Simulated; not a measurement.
# Cs on V(110): change of the work function

How does one ordered layer of Cs (hollow site) change the work function of V(110), and what dipole does each adsorbate carry?

Program: an electronic-structure code. Level of theory: plane-wave DFT, PBE, built-in PAW, in the first sound run; inputs show where later runs differ. Results are calculated unless marked as measured.

## (1) The starting structure

The cell holds 4 atoms: 4 V. Cell: a = 2.615 Å, b = 2.615 Å, c = 24.406 Å, α = 90.0°, β = 90.0°, γ = 70.5°. Vacuum lies along c.

As a file:

```cif
data_structure
_symmetry_space_group_name_H-M 'P 1'
_symmetry_Int_Tables_number 1
_cell_length_a 2.6154
_cell_length_b 2.6154
_cell_length_c 24.4064
_cell_angle_alpha 90.000
_cell_angle_beta 90.000
_cell_angle_gamma 70.529
_cell_volume 157.40
loop_
_atom_site_label
_atom_site_type_symbol
_atom_site_fract_x
_atom_site_fract_y
_atom_site_fract_z
_atom_site_occupancy
V1 V 0.00000 0.00000 0.36876 1
V2 V 0.50000 0.50000 0.45625 1
V3 V 0.00000 0.00000 0.54375 1
V4 V 0.50000 0.50000 0.63124 1
```

## (2) The clean slab

The bare slab comes first, as the zero from which every change is counted. The two lowest layers are held at bulk places and the upper ones relax. The dipole correction removes the false field that a one-sided slab makes across the periodic vacuum, so each face gets a flat vacuum level of its own.

File input.yaml:

```yaml
crystal:
  lattice:
    - [2.1354624792, -1.51, 0.0]
    - [2.1354624792, 1.51, 0.0]
    - [0.0, 0.0, 24.4063874376]
  atoms:
    - { symbol: V, position: [0.0, 0.0, 0.368755926] }
    - { symbol: V, position: [0.5, 0.5, 0.4562519753] }
    - { symbol: V, position: [0.0, 0.0, 0.5437480247] }
    - { symbol: V, position: [0.5, 0.5, 0.631244074] }
kpoints:
  mp_grid: { grid: [12, 12, 1] }
hamiltonian:
  xc: pbe
scf:
  occupations: { method: fermi_dirac, width: 0.1 }
  convergence: { dr2_threshold: 1.0e-08 }
efield:
  axis: 3
  dipole_correction: true
  ramp_position: 0.97
  ramp_width: 0.06
relax:
  f_tol: 0.02
  max_steps: 60
  constraints: [{ sites: [0, 1] }]
output:
  write_potential: true
  write_density: true
  volumetric_format: npy
```

Launch:

```console
> dft run input.yaml --threads 4 --pin off --max-ram 6144MiB --backend cpu --events-out ev --progress --plain --runs-dir out
```

Numbers of over 12 decimals in the logs are rounded to 6 here.

The log of the run:

```text
Engine: dft, aarch64-unknown-linux-gnu
Pseudopotentials: kind: paw
Pseudopotential: V, paw, valence charge 13, recommended cutoff 420 eV (normal), V.paw
Functional definition: PBE
  parameter kappa = 0.804
  parameter beta = 0.066725
  exchange = pbe_x(kappa = kappa, mu = beta*pi^2/3)
  correlation = pbe_c(beta = beta)
Crystal: 4 atoms, lattice volume = 157.399 Å³
Basis set: ecut = 420 eV, 3051 PW (Γ), exchange–correlation on 36×36×360 points (8 copies of the dense FFT grid, shifted against one another)
Bands: 32, of which v1, the nominal top of the filled ones, is band 26 counted from 1 (25 counted from 0)
Symmetry: 4 space group operations
k-points: 43 of 144
Non-local potential: V, projectors of the file, l = 0: 3, l = 1: 2, l = 2: 3, l = 3: 1
PAW form: soft (Blöchl's): semilocal exchange-correlation on the pseudo side does not see the compensation charge
PAW one-centre angular grid: V, 590 points (default); XC on 64 Gauss nodes
Initial density: superposition of atomic densities (neutral atoms: chi_scale 0, normalization atom), corrected by the library's trained network
Initial wavefunctions: pseudopotential atomic-orbital guess
Functional: x = pbe(κ = 0.804, μ = 0.219515), c = pbe(β = 0.066725)
SCF iter   1: F=—  HF=-11647.722971 eV  |F-HF|=—  |Δ(HF+E_count)|=         —  Δρ=5.17e-3  dr2=2.39e-1  ethr=1.77e-3  p=0.000 e·Å  D=3.95e-14 V/Å  ΔV_dip=-0.00 eV  dr2_dipole=4.30e-7  V_vac-E_F(+/−)=4.79/4.79 eV  ⟨swp⟩=7.5  Hψ=6163  notcnv=0
efield: sawtooth ramp at fractional position 0.9700 (set: `efield.ramp_position`, or a place that a band, a saddle search or an elastic batch's reference lends), width 0.0600; the density the first Hamiltonian is built on has a dipole p = 0.000 e·Å; the dipole correction subtracts the counter field D = 3.95e-14 V/Å, which shifts the + side's vacuum level by -0.00 eV against the − side's; the planar-averaged density in the ramp window peaks in size at 3.1e-5 e/Å³
preconditioner: auto → LDOS  [metal: Δε(μ)=0.005 eV  Ē_g=2.720 eV  σ=0.100 eV  W_gap=0.01  n_scr=16 (ndim 8)  ℏωp=13.2 eV  f_vac=0.577  D(μ)=7.21/eV (n_scr^D=66)  β→1.0]
SCF iter   2: F=—  HF=-11647.718349 eV  |F-HF|=—  |Δ(HF+E_count)|=   4.62e-3  Δρ=4.09e-3  dr2=4.12e-2  ethr=4.60e-4  p=0.000 e·Å  D=8.66e-6 V/Å  ΔV_dip=-0.00 eV  dr2_dipole=3.26e-7  V_vac-E_F(+/−)=4.73/4.73 eV  ⟨swp⟩=2.2  Hψ=2346  notcnv=0
SCF iter   3: F=—  HF=-11647.712176 eV  |F-HF|=—  |Δ(HF+E_count)|=   6.17e-3  Δρ=1.63e-3  dr2=5.49e-3  ethr=7.93e-5  p=-0.000 e·Å  D=-5.94e-5 V/Å  ΔV_dip=0.00 eV  dr2_dipole=2.00e-7  V_vac-E_F(+/−)=4.78/4.78 eV  ⟨swp⟩=2.9  Hψ=2799  notcnv=0
SCF iter   4: F=—  HF=-11647.711413 eV  |F-HF|=—  |Δ(HF+E_count)|=   7.63e-4  Δρ=2.50e-4  dr2=1.30e-4  ethr=1.06e-5  p=-0.000 e·Å  D=-5.15e-6 V/Å  ΔV_dip=0.00 eV  dr2_dipole=2.10e-7  V_vac-E_F(+/−)=4.77/4.77 eV  ⟨swp⟩=2.2  Hψ=1913  notcnv=0
SCF iter   5: F=—  HF=-11647.711529 eV  |F-HF|=—  |Δ(HF+E_count)|=   1.15e-4  Δρ=1.30e-4  dr2=3.74e-5  ethr=2.49e-7  p=-0.000 e·Å  D=-1.68e-5 V/Å  ΔV_dip=0.00 eV  dr2_dipole=3.96e-7  V_vac-E_F(+/−)=4.78/4.78 eV  ⟨swp⟩=3.3  Hψ=2770  notcnv=0
SCF iter   6: F=—  HF=-11647.711470 eV  |F-HF|=—  |Δ(HF+E_count)|=   5.82e-5  Δρ=5.82e-5  dr2=6.46e-6  ethr=7.20e-8  p=0.000 e·Å  D=1.78e-6 V/Å  ΔV_dip=-0.00 eV  dr2_dipole=5.15e-8  V_vac-E_F(+/−)=4.78/4.78 eV  ⟨swp⟩=2.0  Hψ=2040  notcnv=0
SCF iter   7: F=—  HF=-11647.711475 eV  |F-HF|=—  |Δ(HF+E_count)|=   4.45e-6  Δρ=1.38e-5  dr2=1.24e-6  ethr=1.24e-8  p=0.000 e·Å  D=2.94e-7 V/Å  ΔV_dip=-0.00 eV  dr2_dipole=9.61e-11  V_vac-E_F(+/−)=4.78/4.78 eV  ⟨swp⟩=2.3  Hψ=2051  notcnv=0
SCF iter   8: F=—  HF=-11647.711475 eV  |F-HF|=—  |Δ(HF+E_count)|=   2.24e-7  Δρ=8.88e-6  dr2=3.95e-7  ethr=2.38e-9  p=0.000 e·Å  D=1.68e-7 V/Å  ΔV_dip=-0.00 eV  dr2_dipole=6.04e-11  V_vac-E_F(+/−)=4.78/4.78 eV  ⟨swp⟩=2.1  Hψ=1783  notcnv=0
SCF iter   9: F=—  HF=-11647.711475 eV  |F-HF|=—  |Δ(HF+E_count)|=   6.79e-8  Δρ=2.33e-6  dr2=1.39e-8  ethr=7.60e-10  p=0.000 e·Å  D=7.53e-7 V/Å  ΔV_dip=-0.00 eV  dr2_dipole=5.56e-10  V_vac-E_F(+/−)=4.79/4.79 eV  ⟨swp⟩=1.9  Hψ=1600  notcnv=0
SCF iter  10: F=-11647.711475 eV  HF=-11647.711475 eV  |F-HF|=5.05e-9  |Δ(HF+E_count)|=   1.54e-8  Δρ=1.10e-6  dr2=2.56e-9  ethr=1.92e-11  p=-0.000 e·Å  D=-1.10e-7 V/Å  ΔV_dip=0.00 eV  dr2_dipole=2.94e-10  V_vac-E_F(+/−)=4.79/4.79 eV  ⟨swp⟩=10.0  Hψ=9052  notcnv=0
SCF 1 converged in 10 iterations: F = -11647.711475 eV  dr2 = 2.56e-9
  greatest PAW one-centre occupation: 1.000 electrons in one spin orbital (limit 2), on the V atom at site 2 (counted from 0), in its partial waves of l = 0
relax step   1: F+E_penalty+E_count = -11647.71147510 eV  Δ(F+E_penalty+E_count) = +0.000e0 eV  max|allowed force component| = 5.561e-1 eV/Å  Δτ_max = 0.0000 Å  (10 SCF iters, accepted)
Initial density: handed on by an earlier stage of this run
Initial wavefunctions: those handed on with the density
SCF iter   1: F=—  HF=-11647.873463 eV  |F-HF|=—  |Δ(HF+E_count)|=         —  Δρ=1.96e-2  dr2=4.06e0  ethr=3.10e-3  p=-0.000 e·Å  D=-1.35e-6 V/Å  ΔV_dip=0.00 eV  dr2_dipole=4.19e-1  V_vac-E_F(+/−)=4.81/4.81 eV  ⟨swp⟩=4.3  Hψ=3721  notcnv=0
efield: sawtooth ramp at fractional position 0.9700 (set: `efield.ramp_position`, or a place that a band, a saddle search or an elastic batch's reference lends), width 0.0600; the density the first Hamiltonian is built on has a dipole p = -0.000 e·Å; the dipole correction subtracts the counter field D = -1.35e-6 V/Å, which shifts the + side's vacuum level by +0.00 eV against the − side's; the planar-averaged density in the ramp window peaks in size at 5.7e-6 e/Å³
preconditioner: auto → LDOS  [metal: Δε(μ)=0.029 eV  Ē_g=2.817 eV  σ=0.100 eV  W_gap=0.07  n_scr=16 (ndim 8)  ℏωp=13.2 eV  f_vac=0.582  D(μ)=6.72/eV (n_scr^D=56)  β→1.0]
SCF iter   2: F=—  HF=-11647.786452 eV  |F-HF|=—  |Δ(HF+E_count)|=   8.70e-2  Δρ=7.00e-3  dr2=4.05e-1  ethr=3.10e-3  p=0.010 e·Å  D=1.11e-2 V/Å  ΔV_dip=-0.27 eV  dr2_dipole=5.04e-3  V_vac-E_F(+/−)=4.49/4.76 eV  ⟨swp⟩=2.0  Hψ=2039  notcnv=0
SCF iter   3: F=—  HF=-11647.765178 eV  |F-HF|=—  |Δ(HF+E_count)|=   2.13e-2  Δρ=2.20e-3  dr2=3.83e-2  ethr=7.78e-4  p=0.002 e·Å  D=2.51e-3 V/Å  ΔV_dip=-0.06 eV  dr2_dipole=4.66e-3  V_vac-E_F(+/−)=4.73/4.80 eV  ⟨swp⟩=2.2  Hψ=2069  notcnv=0
SCF iter   4: F=—  HF=-11647.760738 eV  |F-HF|=—  |Δ(HF+E_count)|=   4.44e-3  Δρ=8.00e-4  dr2=1.87e-3  ethr=7.36e-5  p=0.003 e·Å  D=3.95e-3 V/Å  ΔV_dip=-0.10 eV  dr2_dipole=2.94e-5  V_vac-E_F(+/−)=4.70/4.79 eV  ⟨swp⟩=3.2  Hψ=2665  notcnv=0
[...]
SCF iter   4: F=—  HF=-11647.767063 eV  |F-HF|=—  |Δ(HF+E_count)|=   8.27e-4  Δρ=2.58e-4  dr2=2.11e-4  ethr=9.11e-6  p=0.004 e·Å  D=4.48e-3 V/Å  ΔV_dip=-0.11 eV  dr2_dipole=1.99e-5  V_vac-E_F(+/−)=4.68/4.79 eV  ⟨swp⟩=3.2  Hψ=2446  notcnv=0
SCF iter   5: F=—  HF=-11647.767087 eV  |F-HF|=—  |Δ(HF+E_count)|=   2.32e-5  Δρ=9.68e-5  dr2=1.92e-5  ethr=4.06e-7  p=0.004 e·Å  D=4.36e-3 V/Å  ΔV_dip=-0.11 eV  dr2_dipole=1.54e-7  V_vac-E_F(+/−)=4.69/4.79 eV  ⟨swp⟩=2.5  Hψ=2200  notcnv=0
SCF iter   6: F=—  HF=-11647.767036 eV  |F-HF|=—  |Δ(HF+E_count)|=   5.09e-5  Δρ=3.08e-5  dr2=2.99e-6  ethr=3.70e-8  p=0.004 e·Å  D=4.23e-3 V/Å  ΔV_dip=-0.10 eV  dr2_dipole=1.12e-7  V_vac-E_F(+/−)=4.69/4.79 eV  ⟨swp⟩=2.2  Hψ=1907  notcnv=0
SCF iter   7: F=—  HF=-11647.767039 eV  |F-HF|=—  |Δ(HF+E_count)|=   3.78e-6  Δρ=1.92e-5  dr2=1.17e-6  ethr=5.75e-9  p=0.004 e·Å  D=4.17e-3 V/Å  ΔV_dip=-0.10 eV  dr2_dipole=7.97e-8  V_vac-E_F(+/−)=4.69/4.79 eV  ⟨swp⟩=2.0  Hψ=1804  notcnv=0
SCF iter   8: F=—  HF=-11647.767040 eV  |F-HF|=—  |Δ(HF+E_count)|=   2.44e-7  Δρ=7.95e-6  dr2=2.23e-7  ethr=2.24e-9  p=0.004 e·Å  D=4.13e-3 V/Å  ΔV_dip=-0.10 eV  dr2_dipole=2.40e-9  V_vac-E_F(+/−)=4.69/4.79 eV  ⟨swp⟩=2.1  Hψ=1691  notcnv=0
SCF iter   9: F=—  HF=-11647.767040 eV  |F-HF|=—  |Δ(HF+E_count)|=   3.36e-8  Δρ=1.73e-6  dr2=1.70e-8  ethr=4.28e-10  p=0.004 e·Å  D=4.10e-3 V/Å  ΔV_dip=-0.10 eV  dr2_dipole=1.47e-10  V_vac-E_F(+/−)=4.69/4.79 eV  ⟨swp⟩=2.0  Hψ=1755  notcnv=0
SCF iter  10: F=-11647.767040 eV  HF=-11647.767040 eV  |F-HF|=9.26e-10  |Δ(HF+E_count)|=   4.81e-9  Δρ=6.76e-7  dr2=1.47e-9  ethr=1.92e-11  p=0.004 e·Å  D=4.10e-3 V/Å  ΔV_dip=-0.10 eV  dr2_dipole=5.22e-11  V_vac-E_F(+/−)=4.69/4.79 eV  ⟨swp⟩=9.3  Hψ=8757  notcnv=0
SCF 3 converged in 10 iterations: F = -11647.767040 eV  dr2 = 1.47e-9
relax step   3: F+E_penalty+E_count = -11647.76703978 eV  Δ(F+E_penalty+E_count) = -6.393e-3 eV  max|allowed force component| = 2.959e-2 eV/Å  Δτ_max = 0.0581 Å  (10 SCF iters, accepted)
SCF iter   1: F=—  HF=-11647.767547 eV  |F-HF|=—  |Δ(HF+E_count)|=         —  Δρ=1.11e-3  dr2=1.07e-2  ethr=1.41e-4  p=0.004 e·Å  D=4.10e-3 V/Å  ΔV_dip=-0.10 eV  dr2_dipole=4.82e-4  V_vac-E_F(+/−)=4.69/4.79 eV  ⟨swp⟩=1.7  Hψ=2168  notcnv=0
efield: sawtooth ramp at fractional position 0.9700 (set: `efield.ramp_position`, or a place that a band, a saddle search or an elastic batch's reference lends), width 0.0600; the density the first Hamiltonian is built on has a dipole p = 0.004 e·Å; the dipole correction subtracts the counter field D = 4.10e-3 V/Å, which shifts the + side's vacuum level by -0.10 eV against the − side's; the planar-averaged density in the ramp window peaks in size at 3.9e-6 e/Å³
preconditioner: auto → LDOS  [metal: Δε(μ)=0.005 eV  Ē_g=2.795 eV  σ=0.100 eV  W_gap=0.01  n_scr=16 (ndim 8)  ℏωp=13.2 eV  f_vac=0.583  D(μ)=6.99/eV (n_scr^D=58)  β→1.0]
SCF iter   2: F=—  HF=-11647.767277 eV  |F-HF|=—  |Δ(HF+E_count)|=   2.70e-4  Δρ=3.83e-4  dr2=9.27e-4  ethr=2.05e-5  p=0.003 e·Å  D=3.42e-3 V/Å  ΔV_dip=-0.08 eV  dr2_dipole=7.77e-6  V_vac-E_F(+/−)=4.71/4.80 eV  ⟨swp⟩=1.0  Hψ=1720  notcnv=0
SCF iter   3: F=—  HF=-11647.767220 eV  |F-HF|=—  |Δ(HF+E_count)|=   5.72e-5  Δρ=1.32e-4  dr2=1.17e-4  ethr=1.78e-6  p=0.003 e·Å  D=3.93e-3 V/Å  ΔV_dip=-0.10 eV  dr2_dipole=7.01e-6  V_vac-E_F(+/−)=4.70/4.79 eV  ⟨swp⟩=2.9  Hψ=2496  notcnv=0
SCF iter   4: F=—  HF=-11647.767209 eV  |F-HF|=—  |Δ(HF+E_count)|=   1.12e-5  Δρ=3.63e-5  dr2=6.64e-6  ethr=2.25e-7  p=0.003 e·Å  D=3.85e-3 V/Å  ΔV_dip=-0.09 eV  dr2_dipole=8.01e-7  V_vac-E_F(+/−)=4.70/4.79 eV  ⟨swp⟩=2.3  Hψ=2013  notcnv=0
SCF iter   5: F=—  HF=-11647.767140 eV  |F-HF|=—  |Δ(HF+E_count)|=   6.87e-5  Δρ=1.09e-5  dr2=3.81e-7  ethr=1.28e-8  p=0.003 e·Å  D=3.86e-3 V/Å  ΔV_dip=-0.09 eV  dr2_dipole=4.12e-8  V_vac-E_F(+/−)=4.70/4.79 eV  ⟨swp⟩=2.1  Hψ=1808  notcnv=0
SCF iter   6: F=—  HF=-11647.767140 eV  |F-HF|=—  |Δ(HF+E_count)|=   3.87e-7  Δρ=3.24e-6  dr2=2.95e-8  ethr=7.33e-10  p=0.003 e·Å  D=3.88e-3 V/Å  ΔV_dip=-0.09 eV  dr2_dipole=1.38e-11  V_vac-E_F(+/−)=4.70/4.79 eV  ⟨swp⟩=2.2  Hψ=1828  notcnv=0
SCF iter   7: F=-11647.767140 eV  HF=-11647.767140 eV  |F-HF|=2.65e-9  |Δ(HF+E_count)|=   2.19e-8  Δρ=1.91e-6  dr2=9.53e-9  ethr=1.92e-11  p=0.003 e·Å  D=3.89e-3 V/Å  ΔV_dip=-0.09 eV  dr2_dipole=3.52e-10  V_vac-E_F(+/−)=4.70/4.79 eV  ⟨swp⟩=9.7  Hψ=8982  notcnv=0
SCF 4 converged in 7 iterations: F = -11647.767140 eV  dr2 = 9.53e-9
relax step   4: F+E_penalty+E_count = -11647.76714041 eV  Δ(F+E_penalty+E_count) = -1.006e-4 eV  max|allowed force component| = 5.378e-4 eV/Å  Δτ_max = 0.0078 Å  (7 SCF iters, accepted)
NSCF: frozen V_eff on 43 k-points
the band table was solved once a step of the walk had ended and its energy, with any forces and stress, was formed, with the checks that follow a solve (7190 applications of the Hamiltonian). They found nothing against the state; the energy, forces and stress were not computed again (output.eigenvalues in the input reference)
WARN: The input density's exchange-correlation potential varies sharply where the density is thin. Do not read a vacuum level from v_tot or v_xc, or from such a field of the output density. On a cell that repeats whose density bears no net charge and no dipole along the vacuum's axis use v_es (v_loc + v_h of the components); under efield.dipole_correction with no amplitude use v_es + v_field, which holds any external [...]
SCF converged after 7 iterations
Free energy (F): -11647.767140 eV
Harris-Foulkes:  -11647.767140 eV  (|F-HF|=2.65e-9)
Internal energy: -11647.538836 eV  (E = F + TS)
E sigma→0 (E₀):  -11647.652988 eV
Entropy (-TS):   -0.228304 eV (-57.076 meV/atom)
Fermi energy:    2.732027 eV
Dipole field:    D = 0.003862 V/Å  (p = 0.003359 e·Å, saw-weighted, corrected)
Work function:   Φ+ = 4.6991 eV   Φ− = 4.7933 eV
Levels:          The Fermi level and band energies are counted from a zero that moves with the ramp; work functions are not
--- Per-component energies (eV) ---
  E_band       = -1299.172351
  E_kinetic    = 1340.922272
  E_local      = -72367.313806  (includes V_loc(G=0)·N_el)
  E_nonlocal   = -179.140967
  E_hartree    = 35678.238023
  E_xc         = -518.672983
  E_vxc        = -657.245186  (∫ρ·V_xc dr)
  E_paw        = -4452.040347  (= ΣΔE_a)
  E_vpaw       = -792.878698  (= ΣTr[D̂ρ^β])
  E_aug_tail   = 0.001056  (compensation charges beyond the density's cutoff)
  E_efield     = 0.000006  (sawtooth field / dipole correction)
  E_vefield    = 0.012272  (∫n·V_field dr)
  E_ewald      = 28850.467910
  E_smearing   = -0.228304  (= −TS)
  E_closure    = -0.000000  (closes the sum)
  Σ components = -11647.767140   (vs F -11647.767140, Δ=0.00e0)
--- Forces (eV/Å), atoms counted from 1 ---
  atom   1  V      0.00000000     0.00000000     0.56659786
  atom   2  V     -0.00000000     0.00000000    -0.56615698
  atom   3  V     -0.00000000     0.00000000    -0.00053780
  atom   4  V      0.00000000     0.00000000     0.00014223
  max |Σ_I F_I| component: 4.53e-5 eV/Å
--- Band table (eV; the first three rows and the last of 43) ---
  k-point 0: bands = [... 22 lower, 2.3073, 2.4877, 2.5236, 3.0056, 3.0062, 3.1422, 3.2161, 4.0113, ... 2 higher]
  k-point 1: bands = [... 22 lower, 2.2552, 2.4617, 2.5296, 2.8708, 2.9855, 3.1411, 3.2520, 3.7202, ... 2 higher]
  k-point 2: bands = [... 22 lower, 2.1404, 2.3394, 2.4936, 2.5538, 2.7271, 3.0432, 3.4687, 3.5554, ... 2 higher]
  k-point 42: bands = [... 22 lower, 1.7050, 2.0457, 2.7250, 3.9432, 4.2407, 4.3045, 4.6264, 4.9361, ... 2 higher]
--- Relaxed structure (4 steps of the walk, 4 accepted, 0 SCFs on fresh bases) ---
  F+E_penalty+E_count = -11647.76714041 eV   max|allowed force component| = 5.378e-4 eV/Å
  atoms:
    - { symbol: V, position: [0.0, 0.0, 0.368756] }
    - { symbol: V, position: [0.500000, 0.500000, 0.4562519753] }
    - { symbol: V, position: [-1.5947399090518214e-18, -1.5947399090518214e-18, 0.542072] }
    - { symbol: V, position: [0.500000, 0.500000, 0.622915] }
```

Wall time 19 s (4 threads of Arm Neoverse V2, shared host); peak memory 0.51 GiB; 75 s of CPU time.

This run has no spin polarisation, although V can carry a moment.

Step by step:

| step | energy less that of the first step (eV) | largest force component (eV/Å) |
| --- | --- | --- |
| 1 | 0.0000 | 0.5561 |
| 2 | -0.0492 | 0.2232 |
| 3 | -0.0556 | 0.0296 |
| 4 | -0.0557 | 0.0005 |

The run keeps the 4 symmetry operations that it works with, so distortions that break them were not tested.

The atoms that moved most (Å):

| atom | dx | dy | dz | length |
| --- | --- | --- | --- | --- |
| V4 | 0.000 | 0.000 | -0.203 | 0.203 |
| V3 | 0.000 | 0.000 | -0.041 | 0.041 |

The relaxed structure:

```xyz
4
Lattice="2.1355 -1.5100 0.0000 2.1355 1.5100 0.0000 0.0000 0.0000 24.4064" Properties=species:S:1:pos:R:3
V     0.0000    0.0000    9.0000
V     2.1355    0.0000   11.1355
V     0.0000    0.0000   13.2300
V     2.1355    0.0000   15.2031
```

This step gave:

| Item | Value |
| --- | --- |
| energy at zero smearing | -11647.6530 eV |
| work function, upper face | 4.699 eV |
| work function, lower face | 4.793 eV |
| dipole along the normal | 0.003359 e·Å |
| step between the vacuum levels | -0.09426 eV |

Running mean over 2.135 Å of the planar mean; the ramp of the sawtooth is left out. Electron's electrostatic potential energy less the Fermi level against z:

| z (Å) | electron's electrostatic potential energy less the Fermi level (eV) |
| --- | --- |
| 3 | 4.79 |
| 4 | 4.79 |
| 5 | 4.78 |
| 6 | 4.66 |
| 7 | 3.50 |
| 8 | -3.01 |
| 9 | -7.87 |
| 10 | -7.76 |
| 11 | -7.74 |
| 12 | -8.01 |
| 13 | -7.90 |
| 14 | -8.88 |
| 15 | -8.41 |
| 16 | -4.63 |
| 17 | 2.67 |
| 18 | 4.48 |
| 19 | 4.68 |
| 20 | 4.70 |
| 21 | 4.70 |

The relaxation took 4 steps and lowered the energy by 0.056 eV; the largest force on the free atoms ends at 5.4e-4 eV/Å.

The work function of the upper face is 4.70 eV.

[end of part 1 of 3]

[Logs are printed without paths, hosts, clocks, repeated set-up lines and the standing remarks that a program may print on its own settings, such as how far it seeks lower states.]

[Hosts, paths, dates, database ids (printed as entryN), source tags and the programs' standing remarks are cut or masked in the printed files.]

[Maps of the electrostatic potential energy from the program leave out the sawtooth potential of an applied field or a dipole correction, so their vacuum need not be flat; planar profiles and work functions include it.]
